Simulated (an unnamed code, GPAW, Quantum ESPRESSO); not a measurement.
# Photoemission of a BP sheet with a substitutional Fe in every 18 sites, part 3 of 6

What would XPS and angle-resolved spectra of a BP sheet with a substitutional Fe in every 18 sites look like?

unnamed code, Quantum ESPRESSO 7.5 and GPAW 26.7.0; DFT, PBE, plane-wave PAW, default files, scalar-relativistic (the session's first sound run).

So far, work function, upper face (eV): step 3 (relaxation) 4.49.

## Step 4: Bands, DOS and potential

The main run: bands along the zone's path, the projected DOS and the planar potential. The cell holds 9 small cells, so the bands are unfolded.

File input.yaml:

```yaml
crystal:
  lattice:
    - [9.63, 0.0, 0.0]
    - [-4.815, 8.3398246384, 0.0]
    - [0.0, 0.0, 14.6191390323]
  atoms:
    - { symbol: Fe, position: [0.5555655124, 0.4435375145, 0.5347394599], spin: 3.0 }
    - { symbol: B, position: [0.7693039099, 0.5510582617, 0.4843634222], spin: 0.3 }
    - { symbol: B, position: [0.7788952909, 0.2222620388, 0.4786593975] }
    - { symbol: P, position: [0.2232388001, 0.7780270779, 0.4810799302] }
    - { symbol: P, position: [0.8872270734, 0.7754250459, 0.4801665257] }
    - { symbol: B, position: [0.11187644, 0.2223047084, 0.478779393] }
    - { symbol: B, position: [0.4502240095, 0.5511604837, 0.483182496], spin: 0.3 }
    - { symbol: B, position: [0.1117375665, 0.5551602678, 0.4807007809] }
    - { symbol: P, position: [0.2257151986, 0.1137910746, 0.4791071096] }
    - { symbol: P, position: [0.5565805032, 0.7754964366, 0.4794422046] }
    - { symbol: P, position: [0.8872663437, 0.4446173213, 0.4801339063] }
    - { symbol: B, position: [0.4500786863, 0.231609364, 0.4820804363], spin: 0.3 }
    - { symbol: P, position: [0.225834614, 0.4447031676, 0.479607364] }
    - { symbol: B, position: [0.1116132567, 0.8892601052, 0.480265189] }
    - { symbol: P, position: [0.8899232604, 0.1113426166, 0.4749594668] }
    - { symbol: B, position: [0.778887438, 0.8893841927, 0.4787748472] }
    - { symbol: P, position: [0.5565731023, 0.1137749616, 0.4787057911] }
    - { symbol: B, position: [0.4460889681, 0.889327431, 0.4796235317] }
magnetization:
  spin_polarized: true
kpoints:
  mp_grid: { grid: [6, 6, 1] }
scf:
  occupations: { method: fermi_dirac, width: 0.03 }
  n_extra_bands: 20
hamiltonian:
  xc: pbe
  pseudopotentials: { kind: paw }
output:
  forces: true
  write_potential: true
  volumetric_format: []
  efg: { contact_densities: true }
  dos:
    projected:
      site_lists:
        centre: [0, 11, 6, 1]
        next_shell: [12, 4, 10, 8, 16, 9]
        far: [5, 15, 2, 17, 7, 14, 3, 13]
    de: 0.05
    e_range: [-30, 12]
    method: { smearing: { sigma: 0.15, scheme: gaussian } }
  eigenstates:
    kpoints:
      - [0.0, 0.0, 0.0]
      - [-0.0625, -0.0625, 0.0]
      - [-0.125, -0.125, 0.0]
      - [-0.1875, -0.1875, 0.0]
      - [-0.25, -0.25, 0.0]
      - [-0.3125, -0.3125, 0.0]
      # [... 29 more points ...]
      - [0.125, -0.25, 0.0]
      - [0.0625, -0.125, 0.0]
    e_range: [-10.0, 5.0]
    unfold: { supercell_matrix: [[3, 0, 0], [0, 3, 0], [0, 0, 1]] }
efield:
  axis: 3
  dipole_correction: true
```

The run is started by

```
$ dft run input.yaml --threads 8 --pin off --max-ram 22528MiB --backend cpu --events-out ev --progress --plain --runs-dir out
```

Numbers of over 12 decimals in the logs are rounded to 6 here.

What it wrote:

```text
[...]
Crystal: 18 atoms, lattice volume = 1174.100 Å³
Basis set: ecut = 420 eV, 22891 PW (Γ), exchange–correlation on 144×144×200 points (8 copies of the dense FFT grid, shifted against one another)
Bands: 62, of which v1, the nominal top of the filled ones, is band 42 counted from 1 (41 counted from 0)
Symmetry: 1 space group operations
k-points: 20 of 36 (time reversal used)
[...]
Starting moments: Σ|m| = 3.9 μB on 4 of 18 sites
[...]
SCF iter   1: F=—  HF=-11918.094811 eV  |F-HF|=—  |Δ(HF+E_count)|=         —  Δρ=2.41e-2 (↑2.41e-2 ↓2.29e-2)  dr2=2.14e1  dr2_m=2.25e0  M=1.000 μB ∫|m|=2.293 μB  β_m=0.40  ethr=3.10e-3  p=-0.000 e·Å  D=-2.19e-8 V/Å  ΔV_dip=0.00 eV  dr2_dipole=6.27e-2  V_vac-E_F(+/−)=6.37/6.37 eV  ⟨swp⟩=8.9  Hψ=14046  notcnv=0  defer=151
[...]
SCF iter  20: F=-11925.526069 eV  HF=-11925.526069 eV  |F-HF|=9.15e-10  |Δ(HF+E_count)|=   2.90e-8  Δρ=1.49e-6 (↑2.00e-7 ↓1.49e-6)  dr2=1.16e-8  dr2_m=6.22e-9  M=1.000 μB ∫|m|=2.430 μB  ethr=1.69e-11  p=0.214 e·Å  D=3.30e-2 V/Å  ΔV_dip=-0.48 eV  dr2_dipole=1.94e-10  V_vac-E_F(+/−)=4.50/4.98 eV  ⟨swp⟩=12.2  Hψ=15891  notcnv=0
SCF 1 converged in 20 iterations: F = -11925.526069 eV  dr2 = 1.16e-8
[...]
efield: sawtooth ramp at fractional position 0.9548 (kept from the solve that this one continues, or follows in the run), width 0.1000; the density the first Hamiltonian is built on has a dipole p = 0.214 e·Å; the dipole correction subtracts the counter field D = 3.30e-2 V/Å, which shifts the + side's vacuum level by -0.48 eV against the − side's; the planar-averaged density in the ramp window peaks in size at 2.1e-6 e/Å³
SCF converged after 20 iterations
Magnetization: 1.0000 μB (42.0000 up, 41.0000 down)
Absolute magnetization: 2.4309 μB (∫|ρ↑−ρ↓|, with the PAW one-centre terms)
[...]
Per-site moments (μB) at R_I (Å): [(1.253112, 0.795228), (-0.073529, 0.772613), (-0.019755, 0.763864), (0.00618197, 0.766689), (0.012346, 0.764875), (-0.019803, 0.763906), (-0.074499, 0.772430), (-0.014538, 0.766705), (0.013932, 0.765007), (0.011899, 0.764863), (0.013446, 0.765075), (-0.075407, 0.772328), (0.014348, 0.765185), (-0.014525, 0.766689), (0.00373329, 0.763864), (-0.019736, 0.763923), (0.012592, 0.764902), (-0.014541, 0.766695)]
Free energy (F): -11925.526069 eV
[...]
Internal energy: -11925.498378 eV  (E = F + TS)
E sigma→0 (E₀):  -11925.512223 eV
Entropy (-TS):   -0.027691 eV (-1.538 meV/atom)
Fermi energy:    -2.200423 eV
Dipole field:    D = 0.032996 V/Å  (p = 0.214091 e·Å, saw-weighted, corrected)
Work function:   Φ+ = 4.4992 eV   Φ− = 4.9816 eV
[...]
--- Forces (eV/Å), atoms counted from 1 ---
  atom   1  Fe    -0.00439278     0.01526523    -0.02622140
  atom   2  B      0.01009477    -0.00213695     0.01598180
  atom   3  B      0.00543289     0.00586771    -0.00163706
  atom   4  P     -0.00030757    -0.00338088     0.00064521
  atom   5  P      0.00004036    -0.01052994    -0.00203764
  atom   6  B     -0.00580694     0.00378408    -0.00197383
  atom   7  B     -0.01139174    -0.00383683     0.02789968
  atom   8  B      0.00123583    -0.00093490    -0.01406767
  atom   9  P      0.01630911     0.00752016    -0.00237692
  atom  10  P      0.00766532    -0.01596312    -0.00419669
  atom  11  P     -0.01154620     0.00372534     0.00061062
  atom  12  B     -0.00215088    -0.01856714     0.02846461
  atom  13  P      0.01351344     0.00330958     0.00035446
  atom  14  B      0.00380541     0.00149002    -0.01005855
  atom  15  P      0.00093814    -0.00056615    -0.00178604
  atom  16  B      0.00223409     0.00536120    -0.00171482
  atom  17  P     -0.01546579     0.00565917    -0.00046470
  atom  18  B     -0.01022756     0.00394718    -0.00729627
  max |Σ_I F_I| component: 1.25e-4 eV/Å
[...]
atom   1  Fe V_zz =    +2.552324   η = 0.4190   by run symmetry: allowed
            electrostatic potential = -3192.184007 V   contact ρ = 100586.549239 e/Å³   contact ρ_s (e/Å³): all electrons +0.267485, valence +3.420231
  atom   2  B  V_zz =    +1.857234   η = 0.2340   by run symmetry: allowed
[...]
atom   3  B  V_zz =    +1.996114   η = 0.0193   by run symmetry: allowed
[...]
atom   4  P  V_zz =    +1.201674   η = 0.0148   by run symmetry: allowed
[...]
atom   5  P  V_zz =    -0.973773   η = 0.9688   by run symmetry: allowed
[...]
atom   6  B  V_zz =    +1.994946   η = 0.0213   by run symmetry: allowed
[...]
atom   7  B  V_zz =    +1.860044   η = 0.2348   by run symmetry: allowed
[...]
atom   8  B  V_zz =    +1.766497   η = 0.1156   by run symmetry: allowed
[...]
atom   9  P  V_zz =    +1.140816   η = 0.9047   by run symmetry: allowed
[...]
atom  10  P  V_zz =    -0.970337   η = 0.9141   by run symmetry: allowed
[...]
atom  11  P  V_zz =    +1.055083   η = 0.9283   by run symmetry: allowed
[...]
atom  12  B  V_zz =    +1.860225   η = 0.2374   by run symmetry: allowed
[...]
atom  13  P  V_zz =    +1.151606   η = 0.8712   by run symmetry: allowed
[...]
atom  14  B  V_zz =    +1.769208   η = 0.1113   by run symmetry: allowed
[...]
atom  15  P  V_zz =    +1.280568   η = 0.0035   by run symmetry: allowed
[...]
atom  16  B  V_zz =    +1.997128   η = 0.0163   by run symmetry: allowed
[...]
atom  17  P  V_zz =    -1.027471   η = 0.9738   by run symmetry: allowed
[...]
atom  18  B  V_zz =    +1.772220   η = 0.1063   by run symmetry: allowed
[...]
--- Band table (eV; the first three rows and the last of 40) ---
  k-point 0 ↑: bands = [... 38 lower, -3.6281, -3.5184, -3.1056, -2.4119, -1.2041, -1.1893, -0.9897, -0.4135, ... 16 higher]
  k-point 1 ↑: bands = [... 38 lower, -3.6214, -3.5128, -3.1024, -2.5906, -1.4919, -1.0343, -0.7456, -0.5500, ... 16 higher]
  k-point 2 ↑: bands = [... 38 lower, -3.5458, -3.5205, -3.1245, -2.9113, -1.7051, -1.1054, -0.8140, -0.4662, ... 16 higher]
  k-point 19 ↓: bands = [... 38 lower, -3.4789, -2.8095, -2.2290, -2.0973, -1.4173, -1.0968, -0.5687, -0.5454, ... 16 higher]
```

It took 5.3 min on 8 threads of Arm Neoverse V1, shared host; peak memory 5.7 GiB; 42 min of CPU time.

Numbers from this step:

```
free energy                                    : -11925.5261 eV
energy at zero smearing                        : -11925.5122 eV
smearing term TS                               : 0.02769 eV
Fermi energy                                   : -2.200 eV
magnetization                                  : 1.0000 μB
absolute magnetization                         : 2.431 μB
zero of energy                                 : Fermi level
share of occupied states in no projected shell : 0.0102 of the occupied states in the window
DOS at the Fermi level                         : 6.287 states/eV/cell
work function, upper face                      : 4.499 eV
work function, lower face                      : 4.982 eV
```

A(k,E), total, spin up over k along the path and E. Zero: Fermi level.

Ten even steps from '0' (0.00 eV⁻¹) to '9' (1.79 eV⁻¹), each cell a mean:
```
000023102566666754463100220000
000131001123442111238665300000
002300000000000000001421100000
134210000112331101111244444321
742111111121111111001122223457
121100000000000000000012222221
320000000000000000000000000023
234100000000000000000122334432
223421111122332111112344443222
111353222356775542224422221111
111136534565456555575211111111
000001486431112338965444200000
000002557953224783111222320000
000024222124553132000001131000
001453321000000003200000014200
235201000000000000321000000442
431133100000000000030000000034
011310000000000000003100000000
544210000000000000001420112345
332100000000000000000256655443
000000000000000000000001100000
000000000000000000000000000000
```
Columns: k along the path (Å⁻¹) from 0 to 3.09; rows upwards: E (eV) from -9.7 to 3.91.

A(k,E), total, spin dn over k along the path and E. Zero: Fermi level.

Values in eV⁻¹, 12 rows by 16 columns, each cell a mean:
```
0.09 0.08 0.45 0.21 0.36 0.80 1.08 1.01 0.78 0.61 1.03 0.71 0.61 0.41 0.06 0.09
0.22 0.54 0.32 0.15 0.15 0.24 0.33 0.30 0.22 0.21 0.27 0.65 0.41 0.40 0.29 0.20
0.73 0.42 0.22 0.20 0.22 0.23 0.18 0.20 0.22 0.17 0.16 0.32 0.66 0.59 0.67 0.75
0.82 0.39 0.21 0.20 0.20 0.22 0.26 0.25 0.21 0.20 0.21 0.27 0.35 0.42 0.61 0.85
0.21 0.58 0.28 0.11 0.16 0.29 0.45 0.40 0.23 0.15 0.17 0.48 0.67 0.62 0.43 0.19
0.14 0.22 0.70 0.61 0.57 0.93 0.97 0.97 0.85 0.63 0.82 0.53 0.25 0.22 0.18 0.14
0.09 0.08 0.14 0.89 1.34 0.78 0.25 0.39 1.00 1.10 0.79 0.65 0.58 0.32 0.08 0.09
0.04 0.12 0.62 0.53 0.38 0.42 0.66 0.60 0.38 0.38 0.06 0.08 0.18 0.44 0.27 0.04
0.49 0.66 0.40 0.37 0.10 0.05 0.05 0.05 0.05 0.30 0.35 0.11 0.05 0.08 0.49 0.52
0.38 0.46 0.36 0.10 0.03 0.02 0.02 0.02 0.02 0.04 0.35 0.26 0.08 0.07 0.11 0.33
0.77 0.41 0.17 0.04 0.03 0.02 0.02 0.02 0.02 0.04 0.11 0.50 0.70 0.74 0.79 0.81
0.03 0.03 0.01 0.01 0.01 0.00 0.00 0.00 0.00 0.01 0.01 0.03 0.08 0.08 0.05 0.03
```
Columns: k along the path (Å⁻¹) from 0 to 3.09; rows upwards: E (eV) from -9.7 to 3.91.

Peaks of A(k,E) at the labelled points: for each region the eleven nearest the zero at most, each over 6 % of that point's highest, less those above the energy where the solved bands run out; weight and spread sum the levels within three half widths or 0.3 eV, so near peaks share levels. Peaks of the spectral function:

```tsv
point	weight on	E (eV)	A (1/eV)	weight near the peak	rms spread of levels (eV)
K	total	-5.62	2.255	0.708	0.018
K	total	-3.36	0.565	0.177	0.032
K	total	-2.6	0.419	0.192	0.109
K	total	-1.74	0.829	0.29	0.081
K	total	-1.36	0.646	0.202	0.055
K	total	-0.9	0.873	0.223	0
K	total	-0.2	3.694	1.605	0.081
K	total	1.04	5.125	1.871	0.064
K	total	1.8	0.828	0.353	0.107
K	total	2	0.755	0.353	0.107
K	total	3.7	0.398	0.165	0.087
Γ	total	-2.42	2.987	1.012	0.062
Γ	total	-2.08	3.844	1.088	0.04
Γ	total	-1.74	3.618	1.07	0.042
Γ	total	-1.42	1.452	0.748	0.174
Γ	total	-0.92	0.412	0.071	0
Γ	total	-0.28	0.84	0.315	0.108
Γ	total	1.06	0.48	0.176	0.088
Γ	total	1.22	0.496	0.27	0.148
Γ	total	1.38	0.539	0.167	0.084
Γ	total	1.8	1.697	0.813	0.107
Γ	total	2	1.523	0.813	0.107
M	total	-2.18	0.674	0.169	0.039
M	total	-1.78	0.899	0.233	0.051
M	total	-1.3	3.687	1.257	0.048
M	total	-0.9	1.555	0.562	0.131
M	total	-0.62	0.832	0.485	0.131
M	total	-0.04	0.87	0.282	0.07
M	total	0.48	0.903	0.205	0
M	total	0.84	1.516	0.811	0.14
M	total	1.1	1.581	0.606	0.116
M	total	1.58	3.062	1.112	0.06
M	total	2.28	0.877	0.25	0.055
```

The DOS has structure finer than the step of the table below, so its rows give means over 0.5 eV, whole bins alone (the curve runs from -15.6 to 4.62 eV). Peaks (eV: height): total -3.27: 14.4, -2.58: 13.6, -1.38: 12.1, 4.03: 16.3; P 3p -7.88: 4.07, -3.27: 6.21, -2.58: 5.15, -1.38: 5.02; B 2p -11.07: 3.69, -3.27: 6.70, -2.58: 5.91, 1.73: 5.92; Fe 3d -2.67: 2.20, -1.77: 3.51, -1.38: 3.82, 0.03: 4.15; P 3s -13.47: 2.55, -12.57: 2.54, -11.07: 5.40, 4.03: 2.16.

* holds the states left over by the projection beside any projected weight of its own. DOS against E, zero at the Fermi level; means over each step; 7 of 8 lines; values in states/eV/cell:

```tsv
E (eV)	total	P 3p	B 2p	Fe 3d	P 3s	B 2s	Fe 4p*
-14.5	0	0	0	0	0	0	0
-14.0	0.186	0.00282	0.00715	7.6e-5	0.0968	0.0752	0
-13.5	3.78	0.129	0.282	0.00147	1.89	1.41	1.3e-4
-13.0	3.71	0.256	0.540	0.00212	1.72	1.13	1.8e-4
-12.5	4.81	0.386	0.964	0.00399	2.16	1.22	5.2e-4
-12.0	4.98	0.416	1.23	0.00567	2.23	1.02	0.0256
-11.5	5.05	0.369	1.48	0.00711	2.35	0.783	0.0570
-11.0	7.64	0.313	2.62	0.0117	3.82	0.789	0.0712
-10.5	1.78	0.0462	0.674	0.00191	0.949	0.0906	0.0134
-10.0	0.0559	4.6e-4	0.0229	1.5e-5	0.0314	7.5e-4	3.4e-4
-9.5	0	0	0	0	0	0	0
-9.0	0.00868	0.00462	3.4e-4	1.6e-5	3.1e-5	0.00339	1.4e-4
-8.5	3.07	1.61	0.154	0.00729	0.0234	1.17	0.0471
-8.0	7.01	3.52	0.806	0.0313	0.192	2.31	0.104
-7.5	5.41	2.51	0.829	0.0433	0.285	1.62	0.0687
-7.0	3.89	1.74	0.785	0.0296	0.297	0.961	0.0459
-6.5	3.15	1.37	0.832	0.0351	0.231	0.612	0.0358
-6.0	3.47	1.52	1.10	0.0352	0.201	0.529	0.0407
-5.5	6.45	2.81	2.45	0.105	0.233	0.707	0.0777
-5.0	5.69	2.50	2.20	0.120	0.233	0.541	0.0627
-4.5	4.92	2.22	2.07	0.0910	0.144	0.309	0.0617
-4.0	9.60	4.59	4.22	0.163	0.147	0.276	0.163
-3.5	12.5	5.72	5.74	0.396	0.103	0.254	0.168
-3.0	9.66	3.90	4.23	0.897	0.0716	0.267	0.127
-2.5	11.8	4.32	5.03	1.94	0.0391	0.259	0.135
-2.0	10.1	3.16	3.78	2.82	0.0286	0.128	0.0985
-1.5	10.0	3.79	2.82	3.22	0.0238	0.0547	0.0793
-1.0	5.36	2.78	1.08	1.41	0.0168	0.0124	0.0393
-0.5	3.74	1.44	0.927	1.31	0.0107	0.00821	0.0366
0.0	4.03	1.22	0.160	2.52	0.0529	0.0148	0.0474
0.5	2.68	0.0991	1.75	0.493	0.00835	0.0463	0.128
1.0	5.04	0.498	2.51	1.05	0.107	0.400	0.359
1.5	8.09	1.53	4.04	1.11	0.137	0.545	0.649
2.0	6.80	1.43	3.50	0.769	0.0740	0.369	0.558
2.5	4.39	1.25	2.30	0.191	0.0186	0.103	0.392
3.0	6.79	1.39	2.22	0.0887	0.791	0.878	1.11
3.5	8.30	1.41	2.21	0.107	0.875	0.948	2.42
4.0	13.2	2.11	3.00	0.135	1.60	1.46	4.78
```

Sums over each group's atoms; a table of it gives point samples, which can step over narrow peaks. The DOS of the group by E, zero at the Fermi level; 7 of 10 lines; values in states/eV:

```tsv
E (eV)	next shell: P 3p	far: B 2p	centre: Fe 3d	centre: B 2p	far: P 3p	next shell: P 3s	far: B 2s
-15	0	0	0	0	0	0	0
-14	4.7e-4	4.8e-4	1.9e-5	0.00101	7.1e-5	0.0167	0.0158
-13	0.178	0.370	0.00199	0.146	0.0710	1.14	0.899
-12	0.317	0.961	0.00572	0.288	0.104	1.73	0.701
-11	0.278	2.35	0.0132	0.508	0.0490	2.77	0.437
-10	1.2e-4	0.00657	4.2e-6	0.00287	1.1e-5	0.0129	1.4e-4
-9	9.9e-5	8.5e-6	0	0	4.0e-5	0	7.0e-5
-8	2.71	0.654	0.0342	0.223	1.01	0.152	1.75
-7	1.36	0.616	0.0310	0.239	0.511	0.264	0.641
-6	0.992	0.797	0.0272	0.144	0.296	0.112	0.201
-5	1.92	1.82	0.127	0.530	0.766	0.202	0.317
-4	3.42	3.17	0.159	1.12	1.26	0.104	0.199
-3	2.84	2.16	0.769	1.65	0.750	0.0510	0.113
-2	2.34	1.93	2.78	1.82	0.803	0.0266	0.0417
-1	2.06	0.548	1.33	0.445	0.703	0.0169	0.00516
0	1.20	0.0709	3.07	0.0513	0.260	0.0640	0.0140
1	0.386	1.32	1.01	1.11	0.101	0.104	0.104
2	0.958	1.80	0.750	1.53	0.391	0.0611	0.0706
3	1.11	1.58	0.0921	0.747	0.351	0.487	0.619
4	1.66	2.37	0.142	0.878	0.622	1.40	0.994
```

This run's widths, added to any smearing of the DOS itself: Gaussian 0.15 eV, Lorentzian 0.05 eV plus 0.05 an eV of depth. Intensity against binding energy, zero at the Fermi level; values in % of the maximum within 13 eV:

```tsv
binding energy (eV)	21.2 eV	60 eV	900 eV	1486.7 eV	9251.7 eV
-1.0	0.952	0.928	1.08	1.15	0.393
-0.5	1.49	1.74	1.90	1.93	0.521
0.0	18.3	46.0	43.8	39.7	5.17
0.5	32.3	45.5	44.0	40.6	5.12
1.0	36.3	47.6	51.6	49.7	7.60
1.5	75.2	97.3	96.0	89.7	12.3
2.0	83.9	87.7	84.5	79.8	13.1
2.5	95.8	71.1	73.6	73.1	14.8
3.0	76.5	43.6	50.3	53.2	14.7
3.5	92.7	38.3	50.7	56.5	16.6
4.0	70.8	27.2	39.6	45.6	14.9
4.5	41.8	16.9	25.5	30.4	12.1
5.0	42.4	18.2	28.5	34.7	15.4
5.5	43.4	18.6	29.5	36.1	16.4
6.0	26.2	12.1	20.9	26.5	13.6
6.5	22.3	11.5	20.9	26.9	14.7
7.0	23.9	13.5	25.1	32.4	17.3
7.5	28.6	17.3	31.3	39.6	19.5
8.0	29.9	18.8	33.8	41.8	18.4
8.5	15.7	10.6	19.4	24.2	11.2
9.0	4.81	3.33	7.22	9.96	6.65
9.5	3.17	2.32	6.46	9.87	8.45
10.0	4.42	3.10	10.8	17.5	16.8
10.5	11.5	7.22	28.2	47.0	47.0
11.0	20.2	14.7	57.5	96.0	96.2
11.5	-	14.1	53.1	87.8	86.6
12.0	-	13.5	48.8	80.1	78.0
12.5	-	12.9	46.1	75.3	72.8
13.0	-	11.2	40.2	65.5	63.1
13.5	-	8.91	32.3	52.7	50.8
14.0	-	3.79	13.6	22.2	21.4
14.5	-	1.65	5.81	9.44	9.05
15.0	-	0.963	3.32	5.38	5.12
15.5	-	0.655	2.21	3.57	3.38
```

Maxima picked by a test of local sharpness, so broad peaks and shoulders can be missing; peaks within 0.45 eV of a curve's cut are left out. Valence peaks, by row, the first 40 of 50 rows:

```tsv
photon energy (eV)	binding energy (eV)	height (% of the maximum within 13 eV)	main shell	its share (%)
21.2	7.9	30.78	B 2s	38.36
21.2	6.2	29.17	B 2p	58.17
21.2	5.45	44.5	B 2p	67.93
21.2	3.35	96.27	B 2p	75.94
21.2	2.6	100	B 2p	69.09
21.2	1.45	75.57	B 2p	49.75
21.2	0.55	33.66	B 2p	48.52
21.2	0.1	25.08	Fe 3d	70.09
60	11.15	15.49	P 3s	46.78
60	7.9	19.21	B 2s	45.58
60	6.25	14.45	P 3p	35.51
60	5.4	19.13	P 3p	36.65
60	3.3	41.66	Fe 3d	34.34
60	2.6	72.57	Fe 3d	65.53
60	1.75	97.78	Fe 3d	83.21
60	1.4	100	Fe 3d	82.75
60	0.9	49.03	Fe 3d	78.56
60	0.55	46.45	Fe 3d	84.35
60	0.1	62.54	Fe 3d	93.37
900	11.15	60.01	P 3s	88.6
900	7.9	34.53	P 3p	52.82
900	6.25	25.78	P 3p	49.98
900	5.45	30.13	P 3p	58.75
900	3.35	53.46	P 3p	65.74
900	2.6	75.43	Fe 3d	53.72
900	1.75	92.95	Fe 3d	74.59
900	1.4	100	Fe 3d	70.51
900	0.9	53.8	Fe 3d	61.01
900	0.1	59.6	Fe 3d	83.48
1487	11.1	100	P 3s	92.17
1487	7.9	42.87	P 3p	47.88
1487	6.25	33.14	P 3p	43.75
1487	5.45	36.85	P 3p	54.05
1487	3.35	59.43	P 3p	66.55
1487	2.6	75.15	Fe 3d	45.78
1487	1.75	86.13	Fe 3d	68.35
1487	1.4	93.74	Fe 3d	63.87
1487	0.9	51.94	Fe 3d	53.66
1487	0.1	54.11	Fe 3d	78.07
9252	11.1	100	P 3s	97.31
```

From the Fermi level. The planar mean, electrostatic potential by z:

```tsv
z (Å)	planar mean, electrostatic potential (eV)
0.00	4.72
0.44	4.86
0.73	4.96
1.17	4.98
1.61	4.98
1.90	4.98
2.34	4.98
2.78	4.98
3.07	4.98
3.51	4.98
3.95	4.98
4.24	4.97
4.68	4.92
5.12	4.75
5.41	4.42
5.85	2.92
6.29	-2.40
6.58	-10.8
7.02	-19.2
7.46	-11.8
7.89	-1.35
8.19	1.50
8.63	3.62
9.06	4.26
9.36	4.40
9.79	4.47
10.23	4.49
10.53	4.50
10.96	4.50
11.40	4.50
11.70	4.50
12.13	4.50
12.57	4.50
12.86	4.50
13.30	4.50
13.74	4.50
14.03	4.52
14.47	4.67
```

The intensity has structure finer than the step of the table below, so its rows give means over 1 eV, whole bins alone (the curve runs from -15.6 to 1.43 eV). Peaks (eV: height): Fe L-alpha -1.7: 99.9; B K -11.1: 31.7, -3.4: 99.8; B K, E along x -11.1: 47.5, -3.5: 103, -2.6: 87.0; B K, E along y -11.1: 47.5, -3.5: 103, -2.6: 86.5; B K, E along z -1.5: 119.

Shapes are the site's partial DOS without matrix elements, which overweights lines from ligand s bands. Table of intensity by emission energy less the core level's binding energy, zero at the Fermi level; means over each step; 7 of 10 lines; values in % of the unpolarised maximum:

```tsv
emission energy less the core level's binding energy (eV)	Fe L-alpha	B K	B K, E along x	B K, E along y	B K, E along z	P K-beta	P K-beta, E along x
-15	0.131	1.06	1.56	1.56	0.0759	1.31	1.74
-14	0.176	3.25	4.83	4.82	0.0926	2.64	3.70
-13	0.265	11.0	16.5	16.5	0.115	5.79	8.38
-12	0.390	21.0	31.5	31.5	0.144	8.05	11.7
-11	0.478	27.1	40.6	40.6	0.185	7.28	10.4
-10	0.431	7.53	11.2	11.2	0.228	6.64	9.35
-9	0.638	3.74	5.45	5.45	0.322	17.4	25.3
-8	1.45	12.0	17.8	17.8	0.526	45.9	67.7
-7	2.05	15.8	23.3	23.3	0.844	42.6	62.0
-6	3.25	27.0	39.7	39.7	1.71	44.8	63.7
-5	5.78	41.6	59.1	59.1	6.57	57.5	75.6
-4	11.6	73.4	77.6	77.6	65.0	85.3	83.4
-3	40.6	90.4	86.0	85.6	99.7	92.5	68.8
-2	88.0	71.5	55.4	55.6	103	76.7	33.5
-1	69.0	30.3	7.61	7.85	75.5	58.8	10.4
0	36.4	6.58	1.96	2.00	15.6	21.6	4.44
```

(Continued in part 4 of 6.)

[Logs are printed without paths, hosts, clocks, repeated set-up lines and the standing remarks that a program may print on its own settings, such as how far it seeks lower states.]

[Hosts, paths, dates, database ids (printed as entryN), source tags and the programs' standing remarks are cut or masked in the printed files.]

[Maps of the electrostatic potential energy from the unnamed code leave out the sawtooth potential of an applied field or a dipole correction, so their vacuum need not be flat; work functions include it.]
